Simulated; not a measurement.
Records of electronic-structure calculations.

Bare NaCl nanocube (64 atoms): cheaper and dearer calculations compared. The cell holds 64 atoms: 32 Cl and 32 Na. Its edges and angles: a = 18.460 Å, b = 18.460 Å, c = 18.460 Å, α = 90.0°, β = 90.0°, γ = 90.0°. It derives from NaCl (rock-salt). block of 4 x 4 x 4 atoms cut along {100} from rock-salt NaCl (a = 5.64 A), 10 A of vacuum; minimised with a classical potential. Vacuum lies along a, b and c. The calculation used Kohn-Sham DFT, PBE, PAW (set soft_2), plane waves (and 5 further levels or steps), with cutoff 420 eV, 1×1×1 k-mesh, fixed occupations in one of its runs. The free energy per atom is -1284.6363 eV/atom and the r.m.s. force component is 0.1483 eV/Å. The spacing of highest filled and lowest empty level is 4.511 eV and the wall time of the 9 DFT runs is 12 min. It took 9 runs, 12 min in all on 8 threads of Intel Xeon Platinum 8259CL at 2.50GHz (Skylake/Cascade Lake), shared host (the runs of this entry). Tightening the reference moves its forces by 0.043 % with a cutoff of 500 eV, within the tolerance. Of the other numerical variants, support functions medium (0.20 %) and support functions low (0.21 %) stay within 1 % of the reference; cutoff 200 eV (9.4 %) lies over 1 %. Among the changes of functional, dispersion, potentials or spin set against this reference that can be judged, functional RPBE moves the forces most, by 66 meV/Å r.m.s. (44 %). Left aside here: spin polarised (0.027 meV/Å). The program's warnings: xc potential rough in thin density. At 64 atoms the fastest of the runs at a preset level, support functions low, takes roughly 2.8 times the time of plane waves (whose run also made extra analyses, so the like-for-like ratio is larger), in 10 SCF cycles against 7. The highest filled and lowest empty levels differ by 4.51 eV (at Γ alone); a semilocal functional tends to put such gaps too low. The name gives the shape as built, which the classical minimisation can have changed. Beside vacuum, support functions can miss their usual error bounds without a warning.

[Hosts, paths, dates, database ids (printed as entryN), source tags and the programs' standing remarks are cut or masked in the printed files.]
